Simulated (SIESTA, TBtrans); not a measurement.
# Green-function transport: two Fe(100) faces with their outer planes 2.6 Å apart, first of a series, part 2 of 2

How does the conductance change along a series of junctions, the first being two Fe(100) faces with their outer planes 2.6 Å apart? The current runs along the third cell vector; the first and last atoms are layers of the leads.

SIESTA 5.4.2 and TBtrans 5.4.2; PBE, numerical atomic orbitals (DZP), PseudoDojo norm-conserving files converted to PSML; Green functions with half-infinite leads (the session's first sound run).

So far, conductance (G₀): step 4 (transmission at zero bias, case gap 2.6 Å) 0.468; step 6 (another cell, case gap 3.1 Å) 0.357.

## 8. Transmission at zero bias, case gap 3.6 Å

This step: PBE, numerical atomic orbitals (DZP), PseudoDojo norm-conserving files converted to PSML; Hamiltonian of the periodic cell between leads' self-energies (TBtrans 5.4.2).

Contents of TBT.fdf:

```
TS.Voltage 0 eV
TBT.HS DEV.TSHS
%block TBT.k
  18 0 0 0.0
  0 18 0 0.0
  0 0 1 0.0
%endblock TBT.k
%block TBT.Contour.line
  from -1.02 eV to 1.02 eV
  delta 0.04 eV
  method mid-rule
%endblock TBT.Contour.line
TBT.T.Bulk true
TBT.DOS.Gf true
TBT.T.Eig 0
TBT.Elecs.Eta 0.0001 eV
%include DEV.fdf
```

Run with:

```console
OMP_NUM_THREADS=1 mpirun -n 4 tbtrans TBT.fdf > s2.tbt0.out
```

Run time: 4.9 min. Hardware: 4 MPI ranks of Intel Xeon 6975P-C (Granite Rapids), shared host; peak memory 0.3 GiB.

Each spin. The transmission by energy, zero at the Fermi level:

```
energy (eV)     up    down
     -1.000  0.215   0.193
     -0.920  0.207   0.190
     -0.800  0.264   0.307
     -0.720  0.280   0.330
     -0.600  0.326   0.329
     -0.520  0.331   0.300
     -0.440  0.341   0.330
     -0.320  0.376   0.234
     -0.240  0.432   0.208
     -0.160  0.402   0.176
     -0.040  0.412  0.0822
      0.000  0.417  0.0980
      0.040  0.421   0.101
      0.160  0.436   0.110
      0.240  0.451  0.0333
      0.320  0.473  0.0688
      0.440  0.495  0.0720
      0.520  0.513  0.0810
      0.600  0.531  0.0888
      0.720  0.547  0.0856
      0.800  0.559  0.0946
      0.920  0.560   0.127
      1.000  0.573  0.0996
```

The conductance is 0.258 G0, 0.55 times that of the case gap 2.6 Å. Per area that is a resistance of 0.00401 Ω µm².

## 9. The junction at zero bias, case gap 4.1 Å

This step: PBE, numerical atomic orbitals (DZP), PseudoDojo norm-conserving files converted to PSML; periodic run of the junction (SIESTA 5.4.2).

Changed here: gap 4.1 Å.

Contents of DEV.fdf:

```
SystemLabel DEV
NumberOfAtoms 16
NumberOfSpecies 1
%block ChemicalSpeciesLabel
  1 26 Fe
%endblock ChemicalSpeciesLabel
LatticeConstant 1.0 Ang
%block LatticeVectors
  2.830000 0.000000 0.000000
  0.000000 2.830000 0.000000
  0.000000 0.000000 25.325000
%endblock LatticeVectors
AtomicCoordinatesFormat Ang
%block AtomicCoordinatesAndAtomicSpecies
  0.000000 0.000000 0.707500 1
  1.415000 1.415000 2.122500 1
  0.000000 0.000000 3.537500 1
  1.415000 1.415000 4.952500 1
  0.000000 0.000000 6.367500 1
  1.415000 1.415000 7.782500 1
  0.000000 0.000000 9.197500 1
  1.415000 1.415000 10.612500 1
  0.000000 0.000000 14.712500 1
  1.415000 1.415000 16.127500 1
  0.000000 0.000000 17.542500 1
  1.415000 1.415000 18.957500 1
  0.000000 0.000000 20.372500 1
  1.415000 1.415000 21.787500 1
  0.000000 0.000000 23.202500 1
  1.415000 1.415000 24.617500 1
%endblock AtomicCoordinatesAndAtomicSpecies
%block DM.InitSpin
  1 2.50
  2 2.50
  3 2.50
  4 2.50
  5 2.50
  6 2.50
  7 2.50
  8 2.50
  9 2.50
  10 2.50
  11 2.50
  12 2.50
  13 2.50
  14 2.50
  15 2.50
  16 2.50
%endblock DM.InitSpin
XC.Functional GGA
XC.Authors PBE
PAO.BasisSize DZP
PAO.EnergyShift 0.01 Ry
PAO.SplitNorm 0.15
Mesh.Cutoff 300 Ry
ElectronicTemperature 300 K
Spin polarized
MaxSCFIterations 200
SCF.MustConverge true
SCF.DM.Tolerance 0.0001
SCF.H.Tolerance 0.001 eV
SCF.Mixer.Method Pulay
SCF.Mixer.Weight 0.05
SCF.Mixer.History 10
WriteMullikenPop 1
%block kgrid.MonkhorstPack
  10 0 0 0.0
  0 10 0 0.0
  0 0 2 0.0
%endblock kgrid.MonkhorstPack
%block TS.Elecs
  Left
  Right
%endblock TS.Elecs
%block TS.Elec.Left
  HS ELEC.TSHS
  DM-init bulk
  chemical-potential Left
  semi-inf-direction -A3
  electrode-position 1
  bulk true
  Eta 0.0001 eV
  Out-of-core true
  tbt.Out-of-core false
%endblock TS.Elec.Left
%block TS.Elec.Right
  HS ELEC.TSHS
  DM-init bulk
  chemical-potential Right
  semi-inf-direction +A3
  electrode-position end -1
  bulk true
  Eta 0.0001 eV
  Out-of-core true
  tbt.Out-of-core false
%endblock TS.Elec.Right
%block TS.ChemPots
  Left
  Right
%endblock TS.ChemPots
%block TS.ChemPot.Left
  mu V/2
  contour.eq
    begin
      C-Left
      T-Left
    end
%endblock TS.ChemPot.Left
%block TS.Contour.C-Left
  part circle
  from -110.0 eV + V/2 to -10 kT + V/2
  points 40
  method g-legendre
%endblock TS.Contour.C-Left
%block TS.Contour.T-Left
  part tail
  from prev to inf
  points 10
  method g-fermi
%endblock TS.Contour.T-Left
%block TS.ChemPot.Right
  mu -V/2
  contour.eq
    begin
      C-Right
      T-Right
    end
%endblock TS.ChemPot.Right
%block TS.Contour.C-Right
  part circle
  from -110.0 eV - V/2 to -10 kT - V/2
  points 40
  method g-legendre
%endblock TS.Contour.C-Right
%block TS.Contour.T-Right
  part tail
  from prev to inf
  points 10
  method g-fermi
%endblock TS.Contour.T-Right
TS.Elecs.Neglect.Principal true
TS.Contours.Eq.Pole 2.5 eV
%block TS.Contours.nEq
  neq
%endblock TS.Contours.nEq
%block TS.Contour.nEq.neq
  part line
  from -|V|/2 - 5 kT to |V|/2 + 5 kT
  delta 0.02 eV
  method mid-rule
%endblock TS.Contour.nEq.neq
Diag.ParallelOverK true
SaveElectrostaticPotential true
DM.UseSaveDM true
SolutionMethod diagon
TS.HS.Save true
```

Run with:

```console
OMP_NUM_THREADS=1 mpirun -n 4 siesta DEV.fdf > s3.scf0.out
```

Wall time 2.7 min (4 MPI ranks); peak memory 0.96 GiB.

Mulliken moment by atom:

```
atom  Mulliken moment (μB)
 Fe1                  2.20
 Fe2                  2.22
 Fe3                  2.23
 Fe4                  2.25
 Fe5                  2.29
 Fe6                  2.39
 Fe7                  2.35
 Fe8                  3.15
 Fe9                  3.15
Fe10                  2.35
Fe11                  2.39
Fe12                  2.29
Fe13                  2.25
Fe14                  2.23
Fe15                  2.22
Fe16                  2.20
```

## 10. T(E) at 0 V, case gap 4.1 Å

This step: PBE, numerical atomic orbitals (DZP), PseudoDojo norm-conserving files converted to PSML; Hamiltonian of the periodic cell between leads' self-energies (TBtrans 5.4.2).

TBT.fdf is that of step 8.

Run with:

```console
OMP_NUM_THREADS=1 mpirun -n 4 tbtrans TBT.fdf > s3.tbt0.out
```

Wall time 4.9 min (4 MPI ranks); peak memory 0.3 GiB.

Each spin. Table of transmission by energy, zero at the Fermi level:

```
energy (eV)     up    down
     -1.000  0.110   0.109
     -0.960  0.128   0.120
     -0.880  0.131   0.120
     -0.840  0.165   0.178
     -0.800  0.158   0.182
     -0.720  0.165   0.242
     -0.680  0.186   0.254
     -0.640  0.207   0.296
     -0.560  0.199   0.270
     -0.520  0.203   0.258
     -0.440  0.213   0.269
     -0.400  0.219   0.242
     -0.360  0.228   0.202
     -0.280  0.261   0.182
     -0.240  0.275   0.165
     -0.200  0.258   0.165
     -0.120  0.264   0.125
     -0.080  0.269  0.0962
     -0.040  0.274  0.0545
      0.000  0.279  0.0792
      0.040  0.284  0.0929
      0.080  0.288   0.107
      0.120  0.293   0.110
      0.200  0.303  0.0879
      0.240  0.310  0.0536
      0.280  0.324  0.0799
      0.360  0.345   0.105
      0.400  0.341   0.104
      0.440  0.345  0.0908
      0.520  0.358   0.105
      0.560  0.365   0.119
      0.640  0.377   0.108
      0.680  0.383   0.106
      0.720  0.389   0.107
      0.800  0.402   0.105
      0.840  0.408   0.111
      0.880  0.410   0.136
      0.960  0.412   0.137
      1.000  0.419   0.129
```

The conductance is 0.180 G0, 0.39 times that of the case gap 2.6 Å. Per area that is a resistance of 0.00574 Ω µm².

## 11. The junction at zero bias, case gap 4.6 Å

This step: PBE, numerical atomic orbitals (DZP), PseudoDojo norm-conserving files converted to PSML; periodic run of the junction (SIESTA 5.4.2).

Changed here: gap 4.6 Å.

Edit DEV.fdf of step 9 so:

```diff
@@ -10,3 +10,3 @@
   0.000000 2.830000 0.000000
-  0.000000 0.000000 25.325000
+  0.000000 0.000000 25.825000
 %endblock LatticeVectors
@@ -22,10 +22,10 @@
   1.415000 1.415000 10.612500 1
-  0.000000 0.000000 14.712500 1
-  1.415000 1.415000 16.127500 1
-  0.000000 0.000000 17.542500 1
-  1.415000 1.415000 18.957500 1
-  0.000000 0.000000 20.372500 1
-  1.415000 1.415000 21.787500 1
-  0.000000 0.000000 23.202500 1
-  1.415000 1.415000 24.617500 1
+  0.000000 0.000000 15.212500 1
+  1.415000 1.415000 16.627500 1
+  0.000000 0.000000 18.042500 1
+  1.415000 1.415000 19.457500 1
+  0.000000 0.000000 20.872500 1
+  1.415000 1.415000 22.287500 1
+  0.000000 0.000000 23.702500 1
+  1.415000 1.415000 25.117500 1
 %endblock AtomicCoordinatesAndAtomicSpecies
```

Run with:

```console
OMP_NUM_THREADS=1 mpirun -n 4 siesta DEV.fdf > s4.scf0.out
```

Elapsed: 3 min, on 4 MPI ranks; peak memory 0.96 GiB.

Mulliken moment by atom:

```
atom  Mulliken moment (μB)
 Fe1                  2.20
 Fe2                  2.22
 Fe3                  2.23
 Fe4                  2.25
 Fe5                  2.28
 Fe6                  2.41
 Fe7                  2.35
 Fe8                  3.18
 Fe9                  3.18
Fe10                  2.35
Fe11                  2.41
Fe12                  2.28
Fe13                  2.25
Fe14                  2.23
Fe15                  2.22
Fe16                  2.20
```

## 12. Transmission at zero bias, case gap 4.6 Å

This step: PBE, numerical atomic orbitals (DZP), PseudoDojo norm-conserving files converted to PSML; Hamiltonian of the periodic cell between leads' self-energies (TBtrans 5.4.2).

TBT.fdf is that of step 10.

Run with:

```console
OMP_NUM_THREADS=1 mpirun -n 4 tbtrans TBT.fdf > s4.tbt0.out
```

Wall time 5 min (4 MPI ranks); peak memory 0.3 GiB.

Each spin. The transmission by energy, zero at the Fermi level:

```
energy (eV)      up    down
     -1.000  0.0472  0.0321
     -0.960  0.0558  0.0491
     -0.880  0.0583  0.0717
     -0.840  0.0839  0.0639
     -0.800  0.0684  0.0652
     -0.720  0.0760  0.0849
     -0.680  0.0862   0.108
     -0.640   0.108  0.0916
     -0.560  0.0935   0.105
     -0.520  0.0964   0.108
     -0.440   0.103   0.105
     -0.400   0.107  0.0976
     -0.360   0.111  0.0830
     -0.280   0.132  0.0913
     -0.240   0.134  0.0976
     -0.200   0.129  0.0966
     -0.120   0.135  0.0901
     -0.080   0.138  0.0876
     -0.040   0.142  0.0585
      0.000   0.146  0.0485
      0.040   0.150  0.0855
      0.080   0.153  0.0994
      0.120   0.156   0.122
      0.200   0.163  0.0795
      0.240   0.168  0.0882
      0.280   0.175   0.103
      0.360   0.187   0.126
      0.400   0.187   0.137
      0.440   0.190   0.121
      0.520   0.199   0.122
      0.560   0.203   0.135
      0.640   0.211   0.154
      0.680   0.215   0.149
      0.720   0.220   0.144
      0.800   0.228   0.130
      0.840   0.232   0.156
      0.880   0.235   0.200
      0.960   0.238   0.262
      1.000   0.242   0.290
```

The conductance is 0.107 G0, 0.23 times that of the case gap 2.6 Å. Per area that is a resistance of 0.00967 Ω µm².

## 13. Self-consistent junction, 0 V, case gap 5.2 Å

This step: PBE, numerical atomic orbitals (DZP), PseudoDojo norm-conserving files converted to PSML; periodic run of the junction (SIESTA 5.4.2).

Changed here: gap 5.2 Å.

Edit DEV.fdf of step 11 so:

```diff
@@ -10,3 +10,3 @@
   0.000000 2.830000 0.000000
-  0.000000 0.000000 25.825000
+  0.000000 0.000000 26.425000
 %endblock LatticeVectors
@@ -22,10 +22,10 @@
   1.415000 1.415000 10.612500 1
-  0.000000 0.000000 15.212500 1
-  1.415000 1.415000 16.627500 1
-  0.000000 0.000000 18.042500 1
-  1.415000 1.415000 19.457500 1
-  0.000000 0.000000 20.872500 1
-  1.415000 1.415000 22.287500 1
-  0.000000 0.000000 23.702500 1
-  1.415000 1.415000 25.117500 1
+  0.000000 0.000000 15.812500 1
+  1.415000 1.415000 17.227500 1
+  0.000000 0.000000 18.642500 1
+  1.415000 1.415000 20.057500 1
+  0.000000 0.000000 21.472500 1
+  1.415000 1.415000 22.887500 1
+  0.000000 0.000000 24.302500 1
+  1.415000 1.415000 25.717500 1
 %endblock AtomicCoordinatesAndAtomicSpecies
```

Run with:

```console
OMP_NUM_THREADS=1 mpirun -n 4 siesta DEV.fdf > s5.scf0.out
```

Elapsed: 3 min, on 4 MPI ranks; peak memory 0.96 GiB.

Mulliken moment by atom:

```
atom  Mulliken moment (μB)
 Fe1                  2.20
 Fe2                  2.23
 Fe3                  2.23
 Fe4                  2.26
 Fe5                  2.28
 Fe6                  2.42
 Fe7                  2.35
 Fe8                  3.19
 Fe9                  3.19
Fe10                  2.35
Fe11                  2.42
Fe12                  2.28
Fe13                  2.26
Fe14                  2.23
Fe15                  2.23
Fe16                  2.20
```

## 14. Transmission at zero bias, case gap 5.2 Å

This step: PBE, numerical atomic orbitals (DZP), PseudoDojo norm-conserving files converted to PSML; Hamiltonian of the periodic cell between leads' self-energies (TBtrans 5.4.2).

TBT.fdf is that of step 12.

Run with:

```console
OMP_NUM_THREADS=1 mpirun -n 4 tbtrans TBT.fdf > s5.tbt0.out
```

Wall time 4.9 min (4 MPI ranks); peak memory 0.3 GiB.

Each spin. The transmission by energy, zero at the Fermi level:

```
energy (eV)      up     down
     -1.000  0.0112  0.00489
     -0.960  0.0118  0.00824
     -0.880  0.0138   0.0246
     -0.840  0.0210  0.00938
     -0.800  0.0162   0.0105
     -0.720  0.0207   0.0157
     -0.680  0.0205   0.0170
     -0.640  0.0297   0.0144
     -0.560  0.0225   0.0213
     -0.520  0.0234   0.0207
     -0.440  0.0251   0.0169
     -0.400  0.0261   0.0147
     -0.360  0.0274   0.0114
     -0.280  0.0342   0.0117
     -0.240  0.0332   0.0125
     -0.200  0.0319   0.0123
     -0.120  0.0338  0.00745
     -0.080  0.0349   0.0108
     -0.040  0.0361   0.0433
      0.000  0.0372   0.0745
      0.040  0.0383   0.0885
      0.080  0.0392   0.0732
      0.120  0.0402   0.0660
      0.200  0.0423   0.0386
      0.240  0.0435   0.0519
      0.280  0.0451   0.0670
      0.360  0.0485   0.0905
      0.400  0.0486   0.0924
      0.440  0.0496   0.0879
      0.520  0.0521    0.109
      0.560  0.0534    0.127
      0.640  0.0557    0.137
      0.680  0.0569    0.145
      0.720  0.0581    0.154
      0.800  0.0606    0.139
      0.840  0.0615    0.127
      0.880  0.0624    0.127
      0.960  0.0640    0.173
      1.000  0.0653    0.220
```

The conductance is 0.0503 G0, 0.11 times that of the case gap 2.6 Å. Per area that is a resistance of 0.0205 Ω µm².

## 15. Side by side

The runs compared:

```
     case  conductance (G₀)
gap 2.6 Å            0.4679
gap 3.1 Å            0.3566
gap 3.6 Å            0.2579
gap 4.1 Å            0.1802
gap 4.6 Å            0.1069
gap 5.2 Å           0.05030
```

The runs together, line up. Table of transmission, up by energy, zero at the Fermi level:

```
energy (eV)  gap 2.6 Å  gap 3.1 Å  gap 3.6 Å  gap 4.1 Å  gap 4.6 Å  gap 5.2 Å
     -1.000      0.471      0.343      0.215      0.110     0.0472     0.0112
     -0.920      0.512      0.330      0.207      0.116     0.0516     0.0123
     -0.840      0.620      0.415      0.264      0.165     0.0839     0.0210
     -0.760      0.613      0.438      0.285      0.164     0.0744     0.0177
     -0.680      0.579      0.439      0.307      0.186     0.0862     0.0205
     -0.600      0.641      0.481      0.326      0.195     0.0910     0.0218
     -0.520      0.634      0.479      0.331      0.203     0.0964     0.0234
     -0.440      0.631      0.486      0.341      0.213      0.103     0.0251
     -0.360      0.654      0.511      0.362      0.228      0.111     0.0274
     -0.280      0.663      0.527      0.393      0.261      0.132     0.0342
     -0.200      0.703      0.564      0.403      0.258      0.129     0.0319
     -0.120      0.692      0.556      0.404      0.264      0.135     0.0338
     -0.040      0.686      0.558      0.412      0.274      0.142     0.0361
      0.000      0.684      0.560      0.417      0.279      0.146     0.0372
      0.040      0.685      0.564      0.421      0.284      0.150     0.0383
      0.120      0.687      0.571      0.430      0.293      0.156     0.0402
      0.200      0.692      0.580      0.441      0.303      0.163     0.0423
      0.280      0.727      0.622      0.475      0.324      0.175     0.0451
      0.360      0.746      0.644      0.500      0.345      0.187     0.0485
      0.440      0.757      0.646      0.495      0.345      0.190     0.0496
      0.520      0.789      0.669      0.513      0.358      0.199     0.0521
      0.600      0.840      0.697      0.531      0.372      0.207     0.0545
      0.640      0.840      0.700      0.536      0.377      0.211     0.0557
      0.680      0.839      0.702      0.541      0.383      0.215     0.0569
      0.760      0.838      0.708      0.553      0.396      0.224     0.0594
      0.840      0.831      0.703      0.563      0.408      0.232     0.0615
      0.920      0.833      0.707      0.560      0.406      0.234     0.0628
      1.000      0.817      0.715      0.573      0.419      0.242     0.0653
```

## 16. The series

This step: conductance over a series of junctions (SIESTA post-processed).

The members are gathered to read the trend.

Table of conductance by gap:

```
gap (Å)  conductance (G0 = 2e²/h, a cell)
   2.60                             0.468
   3.10                             0.357
   3.60                             0.258
   4.10                             0.180
   4.60                             0.107
   5.20                            0.0503
```

## 17. Results

| Item | Value |
| --- | --- |
| conductance, gap 2.6 Å | 0.468 G₀ |
| conductance, gap 5.2 Å | 0.0503 G₀ |

What this shows: The conductance goes from 0.468 to 0.0503 G0 as the gap goes from 2.6 to 5.2 Å, falling at every step. At the widest gap some transverse wave vectors still pass with T up to 0.97, so this is not plain tunnelling and no barrier height is read from it. In the case gap 2.6 Å the junction passes 33 % of what the lead's channels allow. Its spin polarisation (up − down)/(up + down) at the Fermi level is 47 %, and it runs from 42 to 50 % within 0.08 eV. The geometry stands as built, unrelaxed; at zero bias the first case bears forces up to 1.3 eV/Å on atoms away from the electrode layers. In the case gap 5.2 Å T(E), summed over spins, doesn't run one way near the Fermi level; it lies from 0.046 to 0.13 within 0.08 eV. The transverse mesh and the energy step were not refined, so the conductance is not shown to be converged. Of the session's 22 records, 8 are not shown: repeated electrode runs and relaxations, cycles of the same form as earlier ones, some side tests of settings, or summaries that rest on unsound runs.

[Logs are printed without paths, hosts, clocks, repeated set-up lines and the standing remarks that a program may print on its own settings, such as how far it seeks lower states.]

[Hosts, paths, dates, database ids (printed as entryN), source tags and the programs' standing remarks are cut or masked in the printed files.]
